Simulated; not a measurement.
**Si2MoN4 (MoSi2N4-type monolayer): the gap up the ladder of methods**

Wanted: a ladder of band gaps for Si2MoN4 (MoSi2N4-type monolayer), cheapest first.

Method: density functionals, hybrids and G0W0, plane waves, PAW.

## Step 1: Set-up

The cell holds 7 atoms: 1 Mo, 4 N and 2 Si. Cell: a = 2.890 Å, b = 2.890 Å, c = 37.100 Å, α = 90.0°, β = 90.0°, γ = 120.0°. Vacuum lies along c.

The structure was relaxed with PBEsol. The runs that relaxed it are not among those shown. The default PAW set here is soft_2. Its files were made with PBE. The Coulomb interaction is cut off across the vacuum.

## Step 2: PBEsol on the 9×9×1 mesh

Levels along a band path, at the cheap level, show where the edges lie and whether the meshes to come will hold them.

This step: DFT, PBEsol, plane waves, PAW.

Input file input.yaml:

```yaml
crystal:
  lattice:
    - [2.8898995582, 0.0, 0.0]
    - [-1.4449497791, 2.5027264318, 0.0]
    - [0.0, 0.0, 37.1]
  atoms:
    - { symbol: Mo, position: [0.0, 0.0, 0.5] }
    - { symbol: "N", position: [0.3333333333, 0.6666666667, 0.5332982287] }
    - { symbol: "N", position: [0.3333333333, 0.6666666667, 0.4667017713] }
    - { symbol: Si, position: [0.3333333333, 0.6666666667, 0.5802011075] }
    - { symbol: Si, position: [0.3333333333, 0.6666666667, 0.4197988925] }
    - { symbol: "N", position: [0.6666666667, 0.3333333333, 0.5939103712] }
    - { symbol: "N", position: [0.6666666667, 0.3333333333, 0.4060896288] }
  periodic: [true, true, false]
kpoints:
  mp_grid: { grid: [9, 9, 1] }
  band_path:
    path:
      - [0, 0, 0]
      - [0.5, 0, 0]
      - [0.3333333333333, 0.3333333333333, 0]
      - [0, 0, 0]
    npoints: 10
hamiltonian:
  xc: pbesol
scf:
  occupations: { method: fermi_dirac, width: 0.02 }
  n_extra_bands: 6
output:
  eigenvalues: true
  write_density: true
  write_potential: true
  elf: true
  volumetric_format: npy
```

Run with:

```console
> dft run input.yaml --threads 3 --pin off --max-ram 92160MiB --backend cuda --events-out ev --progress --plain --runs-dir out --devices 1 --max-vram 13GiB
```

Numbers of over 12 decimals in the logs are rounded to 6 here.

Output:

```text
scf.n_extra_bands = 6 over 21 filled bands (N_el = 42.0): the run solves 27 bands
GPUs: using 1 of 1 available (devices: 1).
Engine: dft, x86_64-unknown-linux-gnu
Pseudopotentials: kind: paw
Pseudopotential: Mo, paw, valence charge 14, recommended cutoff 420 eV (normal), Mo.paw
Pseudopotential: N, paw, valence charge 5, recommended cutoff 420 eV (normal), N.paw
Pseudopotential: Si, paw, valence charge 4, recommended cutoff 420 eV (normal), Si.paw
Functional definition: PBEsol
  exchange = pbesol_x
  correlation = pbesol_c
device memory: the entry about to start is reckoned to put 2.0 GiB on a device that reports 38.4 GiB free (of which the cap on the GPU budget leaves the run 13.0 GiB)
GPU FFT provider: cuFFT
GPU libraries: cuBLAS 13.8.2, cuFFT 12.4.0, cuSOLVER 12.3.4
Crystal: 7 atoms, lattice volume = 268.330 Å³
Basis set: ecut = 420 eV, 5259 PW (Γ)
Bands: 27, of which v1, the nominal top of the filled ones, is band 21 counted from 1 (20 counted from 0)
Symmetry: 12 space group operations
Space group: P-6m2 (ITA 187), of the structure as read, at distance tolerance 6.4e-5 Å
k-points: 12 of 81 (time reversal used)
Non-local potential: Mo, projectors of the file, l = 0: 3, l = 1: 2, l = 2: 2, l = 3: 1
Non-local potential: N, projectors of the file, l = 0: 2, l = 1: 2, l = 2: 1
Non-local potential: Si, projectors of the file, l = 0: 2, l = 1: 2, l = 2: 2
PAW form: soft (Blöchl's): semilocal exchange-correlation on the pseudo side does not see the compensation charge
PAW frozen core: Mo, regenerated for the run's functional, and the local potential with it (the file was generated under x = pbe(κ = 0.804, μ = 0.219515), c = pbe(β = 0.066725))
PAW frozen core: N, regenerated for the run's functional, and the local potential with it (the file was generated under x = pbe(κ = 0.804, μ = 0.219515), c = pbe(β = 0.066725))
PAW frozen core: Si, regenerated for the run's functional, and the local potential with it (the file was generated under x = pbe(κ = 0.804, μ = 0.219515), c = pbe(β = 0.066725))
PAW one-centre angular grid: Mo, 590 points (default); XC on 64 Gauss nodes
PAW one-centre angular grid: N, 110 points (default); XC on 64 Gauss nodes
PAW one-centre angular grid: Si, 110 points (default); XC on 64 Gauss nodes
Initial density: superposition of atomic densities (neutral atoms: chi_scale 0, normalization atom), corrected by the library's trained network
Initial wavefunctions: pseudopotential atomic-orbital guess
GPU buffer pool allocated for 100000 grid points (all kernels)
GPU transforms: local potential and band sums: pruned to the plane-wave sphere, on 20×20×250
Functional: x = pbesol(κ = 0.804, μ = 0.123457), c = pbesol(β = 0.046)
SCF iter   1: F=—  HF=-7661.919650 eV  |F-HF|=—  |Δ(HF+E_count)|=         —  Δρ=6.80e-3  dr2=1.10e-1  ethr=1.77e-3  ⟨swp⟩=15.6  Hψ=2990  notcnv=0
preconditioner: auto → Resta (q_TF=auto, 2.003 Å⁻¹)  ε∞=2.3  [insulator: Δε(μ)=1.755 eV  Ē_g=11.446 eV  σ=0.020 eV  W_gap=1.00  n_scr=22 (ndim 8)  ℏωp=13.2 eV  f_vac=0.722  D(μ)=0.00/eV (n_scr^D=0)  ε∞_Penn≈2.3  vacuum switching on, ρ_ref=9.5e-3 e/Å³]
SCF iter   2: F=—  HF=-7661.894968 eV  |F-HF|=—  |Δ(HF+E_count)|=   2.47e-2  Δρ=2.34e-3  dr2=1.37e-2  ethr=2.61e-4  ⟨swp⟩=3.4  Hψ=870  notcnv=0  defer=24
SCF iter   3: F=—  HF=-7661.895627 eV  |F-HF|=—  |Δ(HF+E_count)|=   6.59e-4  Δρ=1.43e-3  dr2=5.68e-3  ethr=3.27e-5  ⟨swp⟩=3.2  Hψ=790  notcnv=0  defer=24
SCF iter   4: F=—  HF=-7661.895546 eV  |F-HF|=—  |Δ(HF+E_count)|=   8.05e-5  Δρ=6.47e-4  dr2=6.49e-4  ethr=1.35e-5  ⟨swp⟩=2.6  Hψ=537  notcnv=0  defer=24
SCF iter   5: F=—  HF=-7661.896086 eV  |F-HF|=—  |Δ(HF+E_count)|=   5.39e-4  Δρ=1.99e-4  dr2=1.35e-4  ethr=1.55e-6  ⟨swp⟩=3.4  Hψ=733  notcnv=0  defer=24
SCF iter   6: F=—  HF=-7661.896076 eV  |F-HF|=—  |Δ(HF+E_count)|=   9.79e-6  Δρ=5.62e-5  dr2=1.03e-5  ethr=3.21e-7  ⟨swp⟩=3.1  Hψ=644  notcnv=0  defer=24
SCF iter   7: F=—  HF=-7661.895916 eV  |F-HF|=—  |Δ(HF+E_count)|=   1.60e-4  Δρ=1.81e-5  dr2=1.20e-6  ethr=2.45e-8  ⟨swp⟩=3.2  Hψ=729  notcnv=0  defer=24
SCF iter   8: F=-7661.895917 eV  HF=-7661.895917 eV  |F-HF|=1.75e-8  |Δ(HF+E_count)|=   8.87e-7  Δρ=5.06e-6  dr2=7.49e-8  ethr=2.38e-10  ⟨swp⟩=15.0  Hψ=1925  notcnv=0
SCF 1 converged in 8 iterations: F = -7661.895917 eV  dr2 = 7.49e-8
[...]
device memory: the entry about to start is reckoned to put 2.3 GiB on a device that reports 39.7 GiB free (of which the cap on the GPU budget leaves the run 13.0 GiB)
NSCF: frozen V_eff on 31 k-points, pencils in batches of 32, up to order 120
WARN: The output density's exchange-correlation potential varies sharply where the density is thin. Do not read a vacuum level from v_tot or v_xc, or from such a field of the output density. On a cell that repeats whose density bears no net charge and no dipole along the vacuum's axis use v_es (v_loc + v_h of the components); under efield.dipole_correction with no amplitude use v_es + v_field, which holds any externa [...]
SCF converged after 8 iterations
Free energy (F): -7661.895917 eV
Harris-Foulkes:  -7661.895917 eV  (|F-HF|=1.75e-8)
Internal energy: -7661.895917 eV  (E = F + TS)
E sigma→0 (E₀):  -7661.895917 eV
Fermi energy:    -4.526948 eV
--- Per-component energies (eV) ---
  E_band       = -816.698212
  E_kinetic    = 1063.997816
  E_local      = -149067.112752  (includes V_loc(G=0)·N_el)
  E_nonlocal   = 374.318076
  E_hartree    = 73836.447060
  E_xc         = -535.408457
  E_vxc        = -633.553283  (∫ρ·V_xc dr)
  E_paw        = -4632.233245  (= ΣΔE_a)
  E_vpaw       = -227.245599  (= ΣTr[D̂ρ^β])
  E_aug_tail   = 0.000480  (compensation charges beyond the density's cutoff)
  E_ewald      = 71297.710290
  E_core_change = 0.384816  (= ΣΔE_core)
  E_smearing   = -0.000000  (= −TS)
  E_closure    = -0.000000  (closes the sum)
  Σ components = -7661.895917   (vs F -7661.895917, Δ=0.00e0)
--- Band table (eV; the first three rows and the last of 12) ---
  k-point 0: bands = [... 17 lower, -8.0332, -8.0332, -7.7588, -5.3841, -2.5572, -2.5572, -2.2696, -2.2696, ... 2 higher]
  k-point 1: bands = [... 17 lower, -8.2899, -8.2674, -7.5583, -5.6478, -2.7357, -2.6017, -2.3482, -1.9393, ... 2 higher]
  k-point 2: bands = [... 17 lower, -8.6903, -8.6165, -7.6874, -6.3897, -2.6622, -2.6462, -2.0682, -1.2382, ... 2 higher]
  k-point 11: bands = [... 17 lower, -8.4712, -8.0374, -7.6668, -5.7557, -3.6559, -1.2555, -0.3892, -0.3225, ... 2 higher]
```

It took 11 s on 1 × NVIDIA H100 80GB HBM3 (shared by 6 runs) with 3 threads of AMD EPYC 7R13 (Zen 3), shared host; peak memory 0.96 GiB; 6 s of CPU time.

Numbers from this step:

```
filled bands                    : 21
gap                             : 1.728 eV
valence top at                  : Γ
conduction bottom at            : K
least direct gap                : 2.100 eV
cell height                     : 37.1 Å
thickness between outer atoms   : 6.968 Å
ionisation potential (top face) : 5.384 eV
electron affinity (top face)    : 3.656 eV
```

The gap is indirect, with the least direct gap 0.37 eV higher.

## Step 3: PBEsol+SOC on the 9×9×1 mesh

Spin-orbit coupling can split or shift the edges; a non-collinear run measures by how much.

This step: DFT, PBEsol with spin-orbit coupling, plane waves, PAW.

Edit input.yaml of step 2 so:

```diff
@@ -26,4 +26,7 @@
 scf:
-  occupations: { method: fermi_dirac, width: 0.02 }
-  n_extra_bands: 6
+  occupations: { method: fixed }
+  n_extra_bands: 12
+magnetization:
+  noncollinear: true
+  spin_orbit: true
 output:
```

Output:

```text
[...]
GPUs: using 1 of 1 available (devices: 1).
[...]
non-collinear run that drives no moment, with spin-orbit: no starting moment large enough to seed its density (crystal.atoms[].spin), no starting occupations that ask for one, no magnetisation constraint and no magnetic field, so the semilocal B_xc is pinned to zero
[...]
GPU FFT provider: cuFFT
GPU libraries: cuBLAS 13.8.2, cuFFT 12.4.0, cuSOLVER 12.3.4
Crystal: 7 atoms, lattice volume = 268.330 Å³
Basis set: ecut = 420 eV, 5259 PW (Γ)
Bands: 54, of which v1, the nominal top of the filled ones, is band 42 counted from 1 (41 counted from 0)
Symmetry: 12 space group operations + 12 with time reversal
[...]
k-points: 12 of 81 (time reversal used)
Projection manifold: j_resolved (fully-relativistic pseudo-atomic orbitals)
[...]
GPU buffer pool allocated for 100000 grid points (all kernels)
[...]
site 2: m = (+0.0000, +0.0000, +0.0000) μB, |m| = 0.0000 μB  (R = 0.72 Å)
  site 3: m = (+0.0000, +0.0000, +0.0000) μB, |m| = 0.0000 μB  (R = 0.72 Å)
  site 4: m = (+0.0000, +0.0000, +0.0000) μB, |m| = 0.0000 μB  (R = 0.72 Å)
  site 5: m = (+0.0000, +0.0000, +0.0000) μB, |m| = 0.0000 μB  (R = 0.72 Å)
  site 6: m = (+0.0000, +0.0000, +0.0000) μB, |m| = 0.0000 μB  (R = 0.72 Å)
Free energy (F): -7663.047066 eV
[...]
Internal energy: -7663.047066 eV  (E = F + TS)
E sigma→0 (E₀):  -7663.047066 eV
Fermi energy:    -5.384330 eV
[...]
--- Band table (eV; the first three rows and the last of 12) ---
  k-point 0: bands = [... 38 lower, -7.7598, -7.7598, -5.3843, -5.3843, -2.6070, -2.6070, -2.5163, -2.5163, ... 8 higher]
  k-point 1: bands = [... 38 lower, -7.5594, -7.5594, -5.6478, -5.6478, -2.7523, -2.7523, -2.5928, -2.5928, ... 8 higher]
  k-point 2: bands = [... 38 lower, -7.6880, -7.6880, -6.3892, -6.3892, -2.7004, -2.7004, -2.6142, -2.6142, ... 8 higher]
  k-point 11: bands = [... 38 lower, -7.6815, -7.6515, -5.8198, -5.6911, -3.6588, -3.6560, -1.3488, -1.1651, ... 8 higher]
[key lines of the parts left out:]
SCF converged after 11 iterations
Magnetization: |M| = 0.0000 μB,  M = (+0.0000, +0.0000, +0.0000) μB
```

Wall time 9.7 s (1 × NVIDIA H100 80GB HBM3 (shared by 6 runs) with 3 threads); peak memory 1.4 GiB.

This step gave:

- filled bands: 42
- gap: 1.726 eV
- valence top at: Γ
- conduction bottom at: K
- least direct gap: 2.032 eV
- cell height: 37.1 Å
- thickness between outer atoms: 6.968 Å
- ionisation potential (top face): 5.384 eV
- electron affinity (top face): 3.659 eV

The gap is that of PBEsol.

## Step 4: r2SCAN on the 9×9×1 mesh

The meta-GGA depends on the orbitals through the kinetic-energy density, which usually opens the gap somewhat.

This step: DFT, r2SCAN, plane waves, PAW.

Edit input.yaml of step 3 so:

```diff
@@ -17,21 +17,10 @@
   band_path:
-    path:
-      - [0, 0, 0]
-      - [0.5, 0, 0]
-      - [0.3333333333333, 0.3333333333333, 0]
-      - [0, 0, 0]
-    npoints: 10
+    path: [[0.0, 0.0, 0.0], [0.5, 0.0, 0.0], [0.3333333333, 0.3333333333, 0.0]]
+    npoints: 1
 hamiltonian:
-  xc: pbesol
+  xc: r2scan
 scf:
   occupations: { method: fixed }
-  n_extra_bands: 12
-magnetization:
-  noncollinear: true
-  spin_orbit: true
+  n_extra_bands: 6
 output:
   eigenvalues: true
-  write_density: true
-  write_potential: true
-  elf: true
-  volumetric_format: npy
```

Output:

```text
[...]
GPUs: using 1 of 1 available (devices: 1).
[...]
GPU FFT provider: cuFFT
GPU libraries: cuBLAS 13.8.2, cuFFT 12.4.0, cuSOLVER 12.3.4
Crystal: 7 atoms, lattice volume = 268.330 Å³
Basis set: ecut = 500 eV, 6747 PW (Γ), exchange–correlation on 96×96×1152 points (64 copies of the dense FFT grid, shifted against one another)
[...]
--- Band table (eV; the first three rows and the last of 12) ---
  k-point 0: bands = [... 17 lower, -8.2561, -8.2561, -7.9973, -5.4680, -2.4533, -2.4533, -2.0654, -2.0654, ... 2 higher]
  k-point 1: bands = [... 17 lower, -8.5223, -8.4928, -7.7924, -5.7428, -2.5986, -2.5006, -2.1203, -1.7323, ... 2 higher]
  k-point 2: bands = [... 17 lower, -8.9211, -8.8461, -7.9209, -6.4871, -2.5647, -2.5126, -1.8131, -1.0206, ... 2 higher]
  k-point 11: bands = [... 17 lower, -8.6534, -8.3074, -7.8961, -5.8776, -3.6500, -1.0877, -0.1269, -0.0760, ... 2 higher]
[key lines of the parts left out:]
SCF converged after 8 iterations
Free energy (F): -7792.624889 eV
Fermi energy:    -5.467984 eV
```

Run time: 7.3 s. Hardware: 1 × NVIDIA H100 80GB HBM3 (shared by 6 runs) with 3 threads; peak memory 1.4 GiB; 7.2 s of CPU time.

This step gave:

| Property | Result |
| --- | --- |
| gap | 1.818 eV |
| valence top at | Γ |
| conduction bottom at | K |
| least direct gap | 2.228 eV |
| ionisation potential (top face) | 5.468 eV |
| electron affinity (top face) | 3.650 eV |

The gap stands +0.09 eV against PBEsol.

## Step 5: HSE06 on the 9×9×1 mesh

HSE06 mixes in a quarter of exact exchange at short range. Exchange couples all pairs of k points, which makes a full band path dear, so levels are read on the mesh and at chosen points.

This step: DFT, HSE06, plane waves, PAW.

Edit input.yaml of step 4 so:

```diff
@@ -20,3 +20,3 @@
 hamiltonian:
-  xc: r2scan
+  xc: hse06
 scf:
@@ -24,2 +24,3 @@
   n_extra_bands: 6
+  convergence: { dr2_threshold: 1.0e-10 }
 output:
```

Output:

```text
[...]
GPUs: using 1 of 1 available (devices: 1).
[...]
davidson cushion auto → on  (no smearing: the cushion is to keep the highest requested band from converging to the state above it; pin scf.eigensolver.cushion to override)
[...]
GPU FFT provider: cuFFT
GPU libraries: cuBLAS 13.8.2, cuFFT 12.4.0, cuSOLVER 12.3.4
Crystal: 7 atoms, lattice volume = 268.330 Å³
Basis set: ecut = 420 eV, 5259 PW (Γ)
[...]
k-point 0: bands = [... 17 lower, -8.8153, -8.8153, -8.6416, -5.9007, -2.1669, -2.1669, -1.7214, -1.7214, ... 2 higher]
  k-point 1: bands = [... 17 lower, -9.1362, -9.0736, -8.4237, -6.2025, -2.3499, -2.2215, -1.8005, -1.3625, ... 2 higher]
  k-point 2: bands = [... 17 lower, -9.6084, -9.5291, -8.5700, -6.9937, -2.2964, -2.2900, -1.4956, -0.5961, ... 2 higher]
  k-point 11: bands = [... 17 lower, -9.3536, -9.0116, -8.5726, -6.1974, -3.6144, -0.7217, 0.3071, 0.4440, ... 2 higher]
  the weakly bound empty levels are not read free of the cell's end (exact_exchange)
[key lines of the parts left out:]
Free energy (F): -7772.896467 eV
Fermi energy:    -5.900723 eV
```

Run time: 35 s. Hardware: 1 × NVIDIA H100 80GB HBM3 (shared by 6 runs) with 3 threads; peak memory 1.8 GiB; 46 s of CPU time.

This step gave:

```yaml
gap: 2.286 eV
valence_top_at: Γ
conduction_bottom_at: K
least_direct_gap: 2.583 eV
ionisation_potential_top_face: 5.901 eV
electron_affinity_top_face: 3.614 eV
```

The gap stands +0.56 eV against PBEsol.

## Step 6: PBE0 on the 9×9×1 mesh

PBE0 keeps its quarter of exact exchange at all distances, which suits crystals with ε∞ near 4 best.

This step: DFT, PBE0, plane waves, PAW.

Edit input.yaml of step 5 so:

```diff
@@ -20,3 +20,3 @@
 hamiltonian:
-  xc: hse06
+  xc: pbe0
 scf:
@@ -24,3 +24,2 @@
   n_extra_bands: 6
-  convergence: { dr2_threshold: 1.0e-10 }
 output:
```

Output:

```text
[...]
GPUs: using 1 of 1 available (devices: 1).
[...]
GPU FFT provider: cuFFT
GPU libraries: cuBLAS 13.8.2, cuFFT 12.4.0, cuSOLVER 12.3.4
Crystal: 7 atoms, lattice volume = 268.330 Å³
Basis set: ecut = 420 eV, 5259 PW (Γ)
Bands: 27, of which v1, the nominal top of the filled ones, is band 21 counted from 1 (20 counted from 0)
Symmetry: 12 space group operations
[...]
k-points: 12 of 81 (time reversal used)
[...]
k-point 0: bands = [... 17 lower, -9.2044, -9.2044, -9.0401, -6.2683, -1.8089, -1.8089, -1.3566, -1.3566, ... 2 higher]
  k-point 1: bands = [... 17 lower, -9.5319, -9.4663, -8.8179, -6.5779, -1.9946, -1.8630, -1.4389, -0.9937, ... 2 higher]
  k-point 2: bands = [... 17 lower, -10.0116, -9.9353, -8.9670, -7.3852, -1.9381, -1.9297, -1.1296, -0.2212, ... 2 higher]
  k-point 11: bands = [... 17 lower, -9.7587, -9.4166, -8.9713, -6.5422, -3.3083, -0.3470, 0.6803, 0.8284, ... 2 higher]
  the weakly bound empty levels are not read free of the cell's end (exact_exchange)
[key lines of the parts left out:]
Free energy (F): -7773.104338 eV
Fermi energy:    -6.268307 eV
```

The job ended after 35 s (1 × NVIDIA H100 80GB HBM3 (shared by 6 runs) with 3 threads; peak memory 1.8 GiB).

This step gave:

* gap: 2.960 eV
* valence top at: Γ
* conduction bottom at: K
* least direct gap: 3.234 eV
* ionisation potential (top face): 6.268 eV
* electron affinity (top face): 3.308 eV

The gap stands +1.23 eV against PBEsol.

(Part 1 of 2 ends here.)

[Paths, hosts, dates, memory and timing lines, banners, echoed tables and standing remarks are left out of the program output.]

[Logs are printed without paths, hosts, clocks, repeated set-up lines and the standing remarks that a program may print on its own settings, such as how far it seeks lower states.]

[Runs of the session that timed out or met a known fault of the program may be left out.]

[Cells called generated may have been cut or substituted from an entry of the Crystallography Open Database or the Materials Project.]

[Hosts, paths, dates, database ids (printed as entryN), source tags and the programs' standing remarks are cut or masked in the printed files.]
